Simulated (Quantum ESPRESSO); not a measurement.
# PbF2 (Fluorocronite): zone-centre phonons, part 4 of 5

Aim: the zone-centre modes of PbF2 (Fluorocronite).

Quantum ESPRESSO 7.5; DFT PBE, scalar-relativistic, plane waves, GBRV ultrasoft pseudopotentials.

So far. Step 6 (Zone-centre analysis): The rule moves no optical mode by more than 0.1 cm⁻¹. Step 9 (Modes along a direction of q (1 0 0)): The field moves one mode, from 94 to 309 cm⁻¹; the others stay.

The database entry behind the starting cell differs from later determinations by our own check (0.1 to 0.3 % short, probably kX units), so it need not match the best structure at ambient conditions.

## 10. Self-consistent run for the response, volume × 0.94

Bonds stiffen under compression, so frequencies follow the volume; the atoms are not relaxed anew.

scf.in reads:

```
 &control
    calculation='scf',
    prefix='x',
    outdir='./tmp',
    pseudo_dir='./pseudo',
    tprnfor=.true.,
    tstress=.true.,
 /
 &system
    ibrav=0,
    nat=3,
    ntyp=2,
    ecutwfc=55.0,
    ecutrho=440.0,
    occupations='fixed',
    nbnd=16,
 /
 &electrons
    conv_thr=1.0d-12,
    mixing_beta=0.7,
    electron_maxstep=100,
 /
ATOMIC_SPECIES
 Pb    207.2000  Pb.upf
 F      18.9984  F.upf
CELL_PARAMETERS angstrom
    -2.935899835    0.000000000    2.935899835
     0.000000000    2.935899835    2.935899835
    -2.935899835    2.935899835    0.000000000
ATOMIC_POSITIONS crystal
 Pb     0.000000000   0.000000000   0.000000000
 F      0.750000000   0.750000000   0.750000000
 F      0.250000000   0.250000000   0.250000000
K_POINTS automatic
 8 8 8 0 0 0
```

Command:

```console
> OMP_NUM_THREADS=1 mpirun -n 4 pw.x -nk 4 -in scf.in > scf.out
```

What it wrote:

```text
[banners, grids, parts of the stress and lines that vanish by symmetry left out]
[banner, memory and clock lines left out]
Program PWSCF v.7.5

[...]
kinetic-energy cutoff     =      55.0000  Ry
     charge density cutoff     =     440.0000  Ry
     scf convergence threshold =      1.0E-12
[...]
Exchange-correlation=  SLA  PW   PBX  PBC
                           (   1   4   3   4   0   0   0)
[...]
48 Sym. Ops., with inversion, found
[...]
number of k points=    29
[...]
c_bands:  1 eigenvalues not converged
[...]
End of self-consistent calculation
[...]
highest occupied, lowest unoccupied level (ev):     5.6270   10.0412
!    total energy              =    -261.59745384 Ry
[...]
convergence has been achieved in  14 iterations
[...]
atom    1 type  1   force =     0.00000000    0.00000000   -0.00000000
     atom    2 type  2   force =     0.00000000    0.00000000   -0.00000000
     atom    3 type  2   force =    -0.00000000   -0.00000000    0.00000000
     Total force =     0.000000     Total SCF correction =     0.000000
[...]
total   stress  (Ry/bohr**3)                   (kbar)     P=       48.20
[...]
XML data file, charge density, pseudopotentials, collected wavefunctions
```

Run time: 12 s. Hardware: 4 MPI ranks of Arm Neoverse V2, shared host.

Numbers from this step:

* volume per atom: 16.87 Å³
* pressure: 4.82 GPa
* gap on the k-mesh: 4.414 eV

## 11. Zone-centre response, volume × 0.94

It starts from a fresh copy of the ground state of step 10.

ph.in reads:

```
phonons
 &inputph
    prefix='x',
    outdir='./tmp',
    fildyn='s.dyn',
    tr2_ph=1.0d-18,
    epsil=.true.,
 /
0.000000000000 0.000000000000 0.000000000000
```

Command:

```console
> OMP_NUM_THREADS=1 mpirun -n 4 ph.x -nk 4 -in ph.in > ph.out
```

What it wrote:

```text
[banners, grids, parts of the stress and lines that vanish by symmetry left out]
[banner, memory and clock lines left out]
Program PHONON v.7.5

     ./tmp/x.save/

     IMPORTANT: XC functional enforced from input :
     Exchange-correlation= PBE
                           (   1   4   3   4   0   0   0)
     Any further DFT definition will be discarded
     Please, verify this is what you really want

     G-vector sticks info

     Check: negative core charge=   -0.000002

     negative rho (up, down):  1.456E-02 0.000E+00
     Reading collected, re-writing distributed wavefunctions in ./tmp/

     Number and degeneracy of irreps per q-point
       N         xq(1)         xq(2)         xq(3)   N irreps
       1   0.000000000   0.000000000   0.000000000       3
        3   3   3

     Calculation of q =    0.0000000   0.0000000   0.0000000

     phonons

     bravais-lattice index     =            0
     lattice parameter (alat)  =       7.8461  a.u.
     unit-cell volume          =     341.5469 (a.u.)^3
     number of atoms/cell      =            3
     number of atomic types    =            2
     kinetic-energy cut-off    =      55.0000  Ry
     charge density cut-off    =     440.0000  Ry
     convergence threshold     =      1.0E-18
     beta                      =       0.7000
     number of iterations used =            4
     Exchange-correlation= PBE
                           (   1   4   3   4   0   0   0)

     celldm(1)=    7.84612  celldm(2)=    0.00000  celldm(3)=    0.00000
     celldm(4)=    0.00000  celldm(5)=    0.00000  celldm(6)=    0.00000

     crystal axes: (cart. coord. in units of alat)
               a(1) = ( -0.7071  0.0000  0.7071 )
               a(2) = (  0.0000  0.7071  0.7071 )
               a(3) = ( -0.7071  0.7071  0.0000 )

     reciprocal axes: (cart. coord. in units 2 pi/alat)
               b(1) = ( -0.7071 -0.7071  0.7071 )
               b(2) = (  0.7071  0.7071  0.7071 )
               b(3) = ( -0.7071  0.7071 -0.7071 )

     Atoms inside the unit cell:

     Cartesian axes

     site n.  atom      mass           positions (alat units)
        1  Pb    207.2000   tau(    1) = (    0.00000    0.00000    0.00000  )
        2  F      18.9984   tau(    2) = (   -1.06066    1.06066    1.06066  )
        3  F      18.9984   tau(    3) = (   -0.35355    0.35355    0.35355  )

     Computing dynamical matrix for
                    q = (   0.0000000   0.0000000   0.0000000 )

     49 Sym.Ops. (with q -> -q+G )

     G cutoff =  686.1248  (  53377 G-vectors)     FFT grid: ( 54, 54, 54)
     G cutoff =  343.0624  (  18883 G-vectors)  smooth grid: ( 40, 40, 40)
     number of k points=    29
                       cart. coord. in units 2pi/alat
        k(    1) = (   0.0000000   0.0000000   0.0000000), wk =   0.0039062
        k(    2) = (  -0.0883883   0.0883883  -0.0883883), wk =   0.0312500
        k(    3) = (  -0.1767767   0.1767767  -0.1767767), wk =   0.0312500
        [... further k-points left out ...]

     PseudoPot. # 1 for Pb read from file:
     ./pseudo/Pb.upf
     Pseudo is Ultrasoft + core correction, Zval = 14.0
     Using radial grid of  899 points,  6 beta functions with:
                l(1) =   0
                l(2) =   0
                l(3) =   1
                l(4) =   1
                l(5) =   2
                l(6) =   2
     Q(r) pseudized with  6 coefficients,  rinner =    1.000   1.000   1.000
                                                       1.000   1.000

     PseudoPot. # 2 for F  read from file:
     ./pseudo/F.upf
     Pseudo is Ultrasoft, Zval =  7.0
     Using radial grid of  799 points,  4 beta functions with:
                l(1) =   0
                l(2) =   0
                l(3) =   1
                l(4) =   1
     Q(r) pseudized with  8 coefficients,  rinner =    0.950   0.950   0.950

     Mode symmetry, O_h (m-3m)  point group:

     Electric field:
     Dielectric constant
     Born effective charges as d Force / d E

     Atomic displacements:
     There are    3 irreducible representations

     Representation     1      3 modes -  To be done

     Representation     2      3 modes -  To be done

     Representation     3      3 modes -  To be done

     Alpha used in Ewald sum =   2.8000

     negative rho (up, down):  1.456E-02 0.000E+00

     Electric Fields Calculation

      iter #   1   av.it.:   6.9
      thresh= 1.000E-02 alpha_mix =  0.700 |ddv_scf|^2 =  9.189E-08

      iter #   2   av.it.:  13.9
      thresh= 3.031E-05 alpha_mix =  0.700 |ddv_scf|^2 =  2.331E-08

      iter #   3   av.it.:  13.6
      thresh= 1.527E-05 alpha_mix =  0.700 |ddv_scf|^2 =  1.914E-10

      iter #   4   av.it.:  13.3
      thresh= 1.384E-06 alpha_mix =  0.700 |ddv_scf|^2 =  3.375E-12

      iter #   5   av.it.:  12.8
      thresh= 1.837E-07 alpha_mix =  0.700 |ddv_scf|^2 =  2.080E-14

      iter #   6   av.it.:  13.7
      thresh= 1.442E-08 alpha_mix =  0.700 |ddv_scf|^2 =  2.803E-16

      iter #   7   av.it.:  13.4
      thresh= 1.674E-09 alpha_mix =  0.700 |ddv_scf|^2 =  4.207E-18

      iter #   8   av.it.:  13.5
      thresh= 2.051E-10 alpha_mix =  0.700 |ddv_scf|^2 =  6.669E-20

     End of electric fields calculation

          Dielectric constant in cartesian axis

          (       3.347460930       0.000000000       0.000000000 )
          (       0.000000000       3.347460930       0.000000000 )
          (      -0.000000000      -0.000000000       3.347460930 )

          Effective charges (d Force / dE) in cartesian axis without acoustic sum rule applied (asr)

           atom    1  Pb    Mean Z*:        3.21417
      Ex  (        3.21417       -0.00000        0.00000 )
      Ey  (       -0.00000        3.21417        0.00000 )
      Ez  (        0.00000        0.00000        3.21417 )
           atom    2  F     Mean Z*:       -1.60634
      Ex  (       -1.60634        0.00000       -0.00000 )
      Ey  (        0.00000       -1.60634       -0.00000 )
      Ez  (       -0.00000       -0.00000       -1.60634 )
           atom    3  F     Mean Z*:       -1.60634
      Ex  (       -1.60634        0.00000        0.00000 )
      Ey  (        0.00000       -1.60634        0.00000 )
      Ez  (        0.00000        0.00000       -1.60634 )

          Effective charges Sum: Mean:        0.00148
              0.00148       -0.00000       -0.00000
             -0.00000        0.00148       -0.00000
              0.00000       -0.00000        0.00148

          Effective charges (d Force / dE) in cartesian axis with asr applied:
           atom    1  Pb    Mean Z*:        3.21368
      E*x (        3.21368       -0.00000        0.00000 )
      E*y (       -0.00000        3.21368        0.00000 )
      E*z (        0.00000        0.00000        3.21368 )
           atom    2  F     Mean Z*:       -1.60684
      E*x (       -1.60684        0.00000       -0.00000 )
      E*y (        0.00000       -1.60684       -0.00000 )
      E*z (       -0.00000       -0.00000       -1.60684 )
           atom    3  F     Mean Z*:       -1.60684
      E*x (       -1.60684        0.00000        0.00000 )
      E*y (        0.00000       -1.60684        0.00000 )
      E*z (        0.00000        0.00000       -1.60684 )

     Representation #   1 modes #   1   2   3

     Self-consistent Calculation

      iter #   1   av.it.:   5.1
      thresh= 1.000E-02 alpha_mix =  0.700 |ddv_scf|^2 =  4.023E-07

      iter #   2   av.it.:  12.8
      thresh= 6.343E-05 alpha_mix =  0.700 |ddv_scf|^2 =  1.052E-09

      iter #   3   av.it.:  14.5
      thresh= 3.244E-06 alpha_mix =  0.700 |ddv_scf|^2 =  2.423E-11

      iter #   4   av.it.:  14.4
      thresh= 4.922E-07 alpha_mix =  0.700 |ddv_scf|^2 =  6.270E-13

      iter #   5   av.it.:  13.8
      thresh= 7.918E-08 alpha_mix =  0.700 |ddv_scf|^2 =  2.381E-15

      iter #   6   av.it.:  13.4
      thresh= 4.880E-09 alpha_mix =  0.700 |ddv_scf|^2 =  5.261E-18

[...]
End of self-consistent calculation

     Convergence has been achieved

     Representation #   2 modes #   4   5   6

     Self-consistent Calculation

[...]
End of self-consistent calculation

     Convergence has been achieved

     Representation #   3 modes #   7   8   9

     Self-consistent Calculation

[...]
iter #   2   av.it.:  14.6
      thresh= 9.232E-05 alpha_mix =  0.700 |ddv_scf|^2 =  2.331E-07

      iter #   3   av.it.:  14.1
      thresh= 4.828E-05 alpha_mix =  0.700 |ddv_scf|^2 =  2.239E-10

      iter #   4   av.it.:  14.6
      thresh= 1.496E-06 alpha_mix =  0.700 |ddv_scf|^2 =  6.618E-12

      iter #   5   av.it.:  14.6
      thresh= 2.573E-07 alpha_mix =  0.700 |ddv_scf|^2 =  2.199E-14

      iter #   6   av.it.:  13.8
      thresh= 1.483E-08 alpha_mix =  0.700 |ddv_scf|^2 =  9.806E-16

      iter #   7   av.it.:  14.3
      thresh= 3.131E-09 alpha_mix =  0.700 |ddv_scf|^2 =  5.085E-18

      iter #   8   av.it.:  14.8
      thresh= 2.255E-10 alpha_mix =  0.700 |ddv_scf|^2 =  3.718E-19

     End of self-consistent calculation

     Convergence has been achieved

     Number of q in the star =    1
     List of q in the star:
          1   0.000000000   0.000000000   0.000000000

          Dielectric constant in cartesian axis

          (       3.347460930       0.000000000       0.000000000 )
          (       0.000000000       3.347460930       0.000000000 )
          (      -0.000000000      -0.000000000       3.347460930 )

          Effective charges (d Force / dE) in cartesian axis without acoustic sum rule applied (asr)

           atom    1  Pb    Mean Z*:        3.21417
      Ex  (        3.21417       -0.00000        0.00000 )
      Ey  (       -0.00000        3.21417        0.00000 )
      Ez  (        0.00000        0.00000        3.21417 )
           atom    2  F     Mean Z*:       -1.60634
      Ex  (       -1.60634        0.00000       -0.00000 )
      Ey  (        0.00000       -1.60634       -0.00000 )
      Ez  (       -0.00000       -0.00000       -1.60634 )
           atom    3  F     Mean Z*:       -1.60634
      Ex  (       -1.60634        0.00000        0.00000 )
      Ey  (        0.00000       -1.60634        0.00000 )
      Ez  (        0.00000        0.00000       -1.60634 )

          Effective charges Sum: Mean:        0.00148
              0.00148       -0.00000       -0.00000
             -0.00000        0.00148       -0.00000
              0.00000       -0.00000        0.00148

          Effective charges (d Force / dE) in cartesian axis with asr applied:
           atom    1  Pb    Mean Z*:        3.21368
      E*x (        3.21368       -0.00000        0.00000 )
      E*y (       -0.00000        3.21368        0.00000 )
      E*z (        0.00000        0.00000        3.21368 )
           atom    2  F     Mean Z*:       -1.60684
      E*x (       -1.60684        0.00000       -0.00000 )
      E*y (        0.00000       -1.60684       -0.00000 )
      E*z (       -0.00000       -0.00000       -1.60684 )
           atom    3  F     Mean Z*:       -1.60684
      E*x (       -1.60684        0.00000        0.00000 )
      E*y (        0.00000       -1.60684        0.00000 )
      E*z (        0.00000        0.00000       -1.60684 )

     Diagonalizing the dynamical matrix

     q = (    0.000000000   0.000000000   0.000000000 )

 **************************************************************************
     freq (    1) =       0.034364 [THz] =       1.146269 [cm-1]
     freq (    2) =       0.034364 [THz] =       1.146269 [cm-1]
     freq (    3) =       0.034364 [THz] =       1.146269 [cm-1]
     freq (    4) =       3.904096 [THz] =     130.226610 [cm-1]
     freq (    5) =       3.904096 [THz] =     130.226610 [cm-1]
     freq (    6) =       3.904096 [THz] =     130.226610 [cm-1]
     freq (    7) =       7.900698 [THz] =     263.538907 [cm-1]
     freq (    8) =       7.900698 [THz] =     263.538907 [cm-1]
     freq (    9) =       7.900698 [THz] =     263.538907 [cm-1]
 **************************************************************************

     Mode symmetry, O_h (m-3m)  point group:

     freq (   1-   3) =          1.1  [cm-1]   --> T_1u G_15  G_4- I
     freq (   4-   6) =        130.2  [cm-1]   --> T_1u G_15  G_4- I
     freq (   7-   9) =        263.5  [cm-1]   --> T_2g G_25' G_5+ R
```

It took 3.3 min on 4 MPI ranks.

Read from the output:

```yaml
miss_of_the_charge_sum_rule: 0.001490 e
largest_acoustic_frequency_at_the_zone_centre_before_the_sum_rule: 1.15 cm⁻¹
highest_optical_zone_centre_mode_no_lo_to_term: 263.5 cm⁻¹
lowest_optical_zone_centre_mode: 130.2 cm⁻¹
mean_high_frequency_dielectric_constant: 3.348
largest_born_charge_in_size_third_of_the_trace: 3.214 e
```

Born charge (rows field, columns displacement), before the sum rule (e), principal values of the symmetric part by kind of site:

```csv
atom,atoms with these values,low,middle,high,mean
Pb1,1,3.21,3.21,3.21,3.21
F2,2,-1.61,-1.61,-1.61,-1.61
```

In full for F2:

```
-1.61  0.00  0.00
 0.00 -1.61  0.00
 0.00  0.00 -1.61
```

High-frequency dielectric tensor:

```
3.35 0.00 0.00
0.00 3.35 0.00
0.00 0.00 3.35
```

The highest optical mode without the LO-TO term lies at 263.5 cm⁻¹, and the lowest at 130.2 cm⁻¹.

## 12. Ground state, volume × 0.97

Edit scf.in of step 10 so:

```diff
@@ -26,5 +26,5 @@
 CELL_PARAMETERS angstrom
-    -2.935899835    0.000000000    2.935899835
-     0.000000000    2.935899835    2.935899835
-    -2.935899835    2.935899835    0.000000000
+    -2.966806315    0.000000000    2.966806315
+     0.000000000    2.966806315    2.966806315
+    -2.966806315    2.966806315    0.000000000
 ATOMIC_POSITIONS crystal
```

Command:

```console
> OMP_NUM_THREADS=1 mpirun -n 4 pw.x -nk 4 -in scf.in > scf.out
```

What it wrote:

```text
[banners, grids, parts of the stress and lines that vanish by symmetry left out]
[banner, memory and clock lines left out]
Program PWSCF v.7.5

[...]
kinetic-energy cutoff     =      55.0000  Ry
     charge density cutoff     =     440.0000  Ry
     scf convergence threshold =      1.0E-12
[...]
Exchange-correlation=  SLA  PW   PBX  PBC
                           (   1   4   3   4   0   0   0)
[...]
48 Sym. Ops., with inversion, found
[...]
number of k points=    29
[...]
c_bands:  3 eigenvalues not converged
     c_bands:  1 eigenvalues not converged
[...]
End of self-consistent calculation
[...]
highest occupied, lowest unoccupied level (ev):     5.1260    9.5480
!    total energy              =    -261.60004478 Ry
[...]
convergence has been achieved in  15 iterations
[...]
atom    1 type  1   force =    -0.00000000   -0.00000000    0.00000000
     atom    2 type  2   force =     0.00000000   -0.00000000    0.00000000
     atom    3 type  2   force =    -0.00000000    0.00000000   -0.00000000
     Total force =     0.000000     Total SCF correction =     0.000000
[...]
total   stress  (Ry/bohr**3)                   (kbar)     P=       22.17
[...]
XML data file, charge density, pseudopotentials, collected wavefunctions
```

Wall time 13 s (4 MPI ranks); 52 s of CPU time.

This step gave:

```yaml
volume_per_atom: 17.41 Å³
pressure: 2.217 GPa
gap_on_the_k_mesh: 4.422 eV
```

## 13. Zone-centre response, volume × 0.97

It starts from a fresh copy of the ground state of step 12.

ph.in is that of step 11.

Command:

```console
> OMP_NUM_THREADS=1 mpirun -n 4 ph.x -nk 4 -in ph.in > ph.out
```

What it wrote:

```text
[banners, grids, parts of the stress and lines that vanish by symmetry left out]
[banner, memory and clock lines left out]
Program PHONON v.7.5

[...]
Exchange-correlation= PBE
                           (   1   4   3   4   0   0   0)
[...]
kinetic-energy cut-off    =      55.0000  Ry
     charge density cut-off    =     440.0000  Ry
     convergence threshold     =      1.0E-18
[...]
Exchange-correlation= PBE
                           (   1   4   3   4   0   0   0)
[...]
q = (   0.0000000   0.0000000   0.0000000 )
     49 Sym.Ops. (with q -> -q+G )
     G cutoff =  700.6467  (  55009 G-vectors)     FFT grid: ( 54, 54, 54)
     G cutoff =  350.3233  (  19579 G-vectors)  smooth grid: ( 40, 40, 40)
     number of k points=    29
[...]
Mode symmetry, O_h (m-3m)  point group:
[...]
Dielectric constant
[...]
End of electric fields calculation
          Dielectric constant in cartesian axis
[...]
Effective charges Sum: Mean:        0.00153
[...]
Effective charges (d Force / dE) in cartesian axis with asr applied:
           atom    1  Pb    Mean Z*:        3.18718
[...]
atom    2  F     Mean Z*:       -1.59359
[...]
atom    3  F     Mean Z*:       -1.59359
[...]
q = (    0.000000000   0.000000000   0.000000000 )
[...]
freq (    1) =       0.033604 [THz] =       1.120902 [cm-1]
     freq (    2) =       0.033604 [THz] =       1.120902 [cm-1]
     freq (    3) =       0.033604 [THz] =       1.120902 [cm-1]
     freq (    4) =       3.367984 [THz] =     112.343868 [cm-1]
     freq (    5) =       3.367984 [THz] =     112.343868 [cm-1]
     freq (    6) =       3.367984 [THz] =     112.343868 [cm-1]
     freq (    7) =       7.493956 [THz] =     249.971461 [cm-1]
     freq (    8) =       7.493956 [THz] =     249.971461 [cm-1]
     freq (    9) =       7.493956 [THz] =     249.971461 [cm-1]
[...]
Mode symmetry, O_h (m-3m)  point group:
     freq (   1-   3) =          1.1  [cm-1]   --> T_1u G_15  G_4- I
     freq (   4-   6) =        112.3  [cm-1]   --> T_1u G_15  G_4- I
     freq (   7-   9) =        250.0  [cm-1]   --> T_2g G_25' G_5+ R
```

Run time: 3.3 min. Hardware: 4 MPI ranks; 13 min of CPU time.

Read from the output:

```
miss of the charge sum rule                                       : 0.001530 e
largest acoustic frequency at the zone centre before the sum rule : 1.12 cm⁻¹
highest optical zone-centre mode (no LO-TO term)                  : 250.0 cm⁻¹
lowest optical zone-centre mode                                   : 112.3 cm⁻¹
mean high-frequency dielectric constant                           : 3.314
largest Born charge in size (third of the trace)                  : 3.188 e
```

Born charge (rows field, columns displacement), before the sum rule (e), principal values of the symmetric part by kind of site:

```csv
atom,atoms with these values,low,middle,high,mean
Pb1,1,3.19,3.19,3.19,3.19
F2,2,-1.59,-1.59,-1.59,-1.59
```

In full for F2:

```
-1.59  0.00  0.00
 0.00 -1.59  0.00
 0.00  0.00 -1.59
```

The highest optical mode without the LO-TO term lies at 250.0 cm⁻¹, -13.6 from the run before, and the lowest at 112.3 cm⁻¹.

(Continued in part 5 of 5.)

[Host names and launcher messages were left out of these logs when they were recorded.]

[Logs are printed without paths, hosts, clocks, repeated set-up lines and the standing remarks that a program may print on its own settings, such as how far it seeks lower states.]

[Hosts, paths, dates, database ids (printed as entryN), source tags and the programs' standing remarks are cut or masked in the printed files.]
